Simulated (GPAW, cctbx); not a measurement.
# How far are the atoms of GaAs with Se on a As site from free atoms?

Question: by how much does bonding change the X-ray structure factors of GaAs with Se on a As site, and what does a routine refinement make of it?

The cell is our own: GaAs with Se on a As site, neutral, in a cell of 16 atoms, repeated periodically, so this is a dense ordered array of defects; cell and atoms are relaxed. All numbers below are calculated.

### 1. Relax the structure

The density hangs on the geometry, so cell and atoms are relaxed first, with the symmetry held. The cutoff is set higher than for the density because stress converges slowly with plane waves.

Settings: GPAW 26.7.0, PBE, 570 eV, 2×2×2 k-points, Fermi–Dirac width 0.1 eV, spin-polarised, BFGS to 0.04 eV/Å.

```console
$ OMP_NUM_THREADS=1 mpirun -n 8 gpaw python run.py > gpaw.log
```

```text
BFGS:    0      -63.688930        0.899407
BFGS:    1      -63.740776        0.763987
BFGS:    2      -63.923053        0.322450
BFGS:    3      -63.932361        0.303234
...
BFGS:    9      -64.008545        0.114205
BFGS:   10      -64.011741        0.066845
BFGS:   11      -64.013063        0.029602
cell  8.2491 8.2491 8.2491  60.00 60.00 60.00
volume 396.918 A^3, largest force 0.017 eV/A, largest stress 0.04 GPa
```

After 11 steps the volume has changed by +4.4 % and the energy by -0.324 eV; the largest stress left is 0.04 GPa. It took 5.6 min on 8 cores of Arm Neoverse N1 (shared host), peak memory 2.5 GiB.

Shortest distances after relaxation: As–Ga 2.505 Å, Ga–Se 2.624 Å, Ga–Ga 3.964 Å, As–As 4.093 Å.

Relaxed structure: F-43m (no. 216), a = 11.6660 Å, b = 11.6660 Å, c = 11.6660 Å, α = 90.00°, β = 90.00°, γ = 90.00°.

| atom | mult. | x | y | z |
| --- | --- | --- | --- | --- |
| Se1 | 4 | 0 | 0 | 0 |
| As1 | 24 | 1/4 | 3/4 | 0.9981 |
| As2 | 4 | 1/2 | 0 | 0 |
| Ga1 | 16 | 0.3701 | 0.1299 | 0.6299 |
| Ga2 | 16 | 0.3760 | 0.8760 | 0.8760 |

### 2. The all-electron density

X-rays see the whole electron density, so the PAW density is rebuilt with its core regions. Subtracting spherical free atoms from the same code cancels the cores and leaves the deformation density Δρ, the part due to bonding.

Settings: PBE, 450 eV, 3×3×3 k-points, Fermi–Dirac width 0.1 eV, spin-polarised; supercell of 16 atoms.

```console
$ OMP_NUM_THREADS=1 mpirun -n 8 gpaw python run.py > gpaw.log
```

```text
|iter:   1|       0s |  -65.455944 | -0.65 |       |  +0.7818|
|iter:   2|       3s |  -65.320436 | -2.58 | -0.88 |  +0.7452|
|iter:   3|       6s |  -64.842057 | -2.21 | -0.91 |  +0.2955|
...
|iter:   8|      21s |  -64.745994c| -6.16 | -3.25 |  +0.0013|
|iter:   9|      24s |  -64.745975c| -7.30 | -3.68 |  +0.0004|
|iter:  10|      27s |  -64.745985c| -7.93c| -4.07c|  +0.0001|
```

```text
grid (84, 84, 84)  electrons 513.000  moved by bonding 3.464 e
deformation density beyond 0.5 A of the nuclei: max 0.122, min -0.056 e/A^3
```

Deformation density in a plane through the shortest contact of the Se atom at the origin, in 0.01 e/Å³ (clipped at ±99); x from -1.6 to 4.2 Å, y from 2.4 down to -2.4 Å:

```text
 -2   .   .   .  -4  -3  -2  -1  -1  -1  -1  -1  -1  -1  -1  -1
 -1  -5  -2  -5  -4  -2  -1  -1  -1  -1  -1  -1  -1  -1  -1  -1
 -1  -3  -3   0   2   1   0  -1  -1  -1  -1  -1  -1  -1  -1  -1
  0   0   4   8   7   3   0   0  -1  -2  -2  -2  -1  -1  -1  -1
  0   1   5   8   5   1   1   2   0  -3  -4  -4  -3  -2  -1  -1
 -1  -1   0   0   .  -2   3   6   3  -4  -2   .  -4  -4  -3  -2
 -1  -2  -3   .   .   .   5   9   4  -5   .   .   .  -5  -3  -2
 -1  -1  -1  -2   .  -2   3   6   3  -4  -4   .  -4  -3  -2  -2
 -1   0   1   0  -2  -3   0   2   0  -2  -2   0   3   3   1   0
 -1   0   0   0  -1  -1  -1   0   0   0   3   9  11   8   3   1
 -1  -1  -1   0  -1  -1  -1  -1  -1   0   3   7   8   3   1   3
 -1  -1  -1  -1  -1  -1  -1  -1  -1  -1  -1  -1  -3   .  -2   6
 -1  -1  -1  -1  -1  -1  -1  -1  -1  -1  -2  -4   .   .  -3   8
```

Atoms in or within 0.15 Å of the plane: Se (0.0, 0.0), As (3.4, -2.4), Ga (2.6, 0.0) Å. Dots mark points within about 0.45 Å of a nucleus; large values next to them are atomic features.

Along the shortest contact from the Se atom at the map's origin, Se–Ga at 2.62 Å, Δρ is +0.07 e/Å³ at the midpoint and highest, +0.09, 1.04 Å from Se (points within 0.5 Å of a nucleus left out): a modest build-up. At the midpoints of other shortest contacts it is +0.12 (As–Ga, 2.50 Å) e/Å³. Point values carry grid noise of about 0.01 e/Å³. The moments given at the start die out. The run needed 10 iterations, 52 s.

Voronoi charges that stand out: Se1 -0.102, Ga12 +0.124, Ga14 +0.124, Ga15 +0.124, Ga16 +0.124, Ga9 +0.148 e; medians by element: Se -0.102, As -0.142, Ga +0.136 e.

### 3. Structure factors

The Fourier components of Δρ, added to those of the free atoms, give the static X-ray structure factors; the Mott–Bethe relation turns them into the Fourier components V of the potential that fast electrons feel.

```text
static structure factors of the conventional cell: F in electrons, V (Mott-Bethe) in volts
   h  k  l      d  |F| table  |F| free   |F| DFT   change   |V| free  |V| DFT  change %
   1  1  1  6.7354    17.229    17.221    17.473    0.253     0.127    0.095    -25.4
   0  2  0  5.8330    18.769    18.765    19.026    0.261     0.133    0.107    -19.3
   0  2  2  4.1246     5.637     5.621     5.294   -0.327     0.023    0.039     69.4
   1  3  1  3.5174     9.936     9.945     9.988    0.043     0.052    0.051     -2.8
   2  2  2  3.3677  1249.964  1250.889  1255.432    4.543     6.506    6.356     -2.3
   0  4  0  2.9165    51.596    52.051    54.949    2.897     0.479    0.408    -14.9
   1  3  3  2.6764    31.934    31.921    32.007    0.086     0.149    0.148     -1.0
   0  4  2  2.6086    22.577    22.575    22.708    0.133     0.108    0.105     -2.4
   2  4  2  2.3813    37.868    37.808    38.026    0.217     0.163    0.160     -2.2
   3  3  3  2.2451    79.157    78.983    79.123    0.140     0.330    0.328     -0.6
   1  5  1  2.2451    64.556    64.467    64.540    0.073     0.277    0.276     -0.4
   0  4  4  2.0623  1535.532  1532.486  1529.486   -3.000     6.276    6.313      0.6
   1  5  3  1.9719    15.891    15.740    15.584   -0.156     0.055    0.056      3.2
   0  6  0  1.9443    54.933    54.795    54.889    0.093     0.220    0.219     -0.5
```

The largest X-ray change is +4.54 e on 222, 0.4 % of |F|. For electrons V goes as (Z − F)/g², so a change of F counts against Z − F, which is small at low angle and wherever the atoms' terms cancel: |V| of 111 moves by -25.4 % (0.13 to 0.10 V) against +1.5 % in |F|. The last three rows still change by up to 3.00 e; the table stops while the angles are still low. The tabulated Hartree–Fock atoms differ from the free DFT atoms by up to 3.04 e, so the choice of reference atom matters too.

The weak rows with an odd index exist only through the defect array; among them the largest relative change is on 111, which goes from 17.22 to 17.47 e (+1.5 %).

### 4. What a spherical-atom refinement makes of it

Routine crystallography fits spherical atoms. To see the bias, intensities are simulated from tabulated atoms plus the DFT change ΔF, so that bonding alone can misfit (18196 reflections of the full sphere, merged to the counts below, to 0.45 Å, 1.5 % proportional noise plus counting noise, assumed isotropic U as listed, Δρ smeared by the mean U) and refined with cctbx over different ranges.

```
                    range  data      R1  GooF  U Se1 (true 0.0045)  U As1 (true 0.0045)  U As2 (true 0.0045)  U Ga1 (true 0.0047)  largest shift (Å)  Δρ max, min (e/Å³)
                 all data   955  0.0081  0.98               0.0045               0.0045               0.0045               0.0047             0.0001         0.30, -0.26
 low resolution, d > 0.84   175  0.0054  0.90               0.0045               0.0044               0.0046               0.0047             0.0002         0.15, -0.13
     high order, d < 0.75   722  0.0100  0.99               0.0045               0.0045               0.0044               0.0047             0.0000         0.22, -0.20
occupancies free, d > 0.7   290  0.0058  0.93               0.0045               0.0045               0.0045               0.0047             0.0001         0.20, -0.16
```

With all data GooF is 0.98, so at this noise the bonding hardly shows; the top residual peak lies 0.98 Å from Ga and 2.12 Å from As. No U is off by more than 3 s.u. at low resolution. With Se1 held at 1 and the scale free, the other occupancies refine to As1 1.001(0.002), As2 0.998(0.003), Ga1 0.999(0.003) and Ga2 1.001(0.002), within three s.u. of full.

### 5. Answer

Bonding moves 3.46 e in the primitive cell of GaAs with Se on a As site and changes the structure factors of the conventional cell in the table above by at most 4.54 e (222, 0.4 %), and among reflections above 2 % of the strongest by up to 5.6 % (040). The bond at the defect, Se–Ga, has Δρ = +0.07 e/Å³ at its midpoint. With all data GooF is 0.98, so at this noise the bonding hardly shows. Limits: static density, frozen cores, no spin–orbit coupling; a small neutral cell, so defects interact.

[Outputs are excerpts: Python notices, other lines and further rows are left out; steps that failed or that the build refused (PBEsol, TPSS) are not shown.]

[Logs are printed without paths, hosts, clocks, repeated set-up lines and the standing remarks that a program may print on its own settings, such as how far it seeks lower states.]
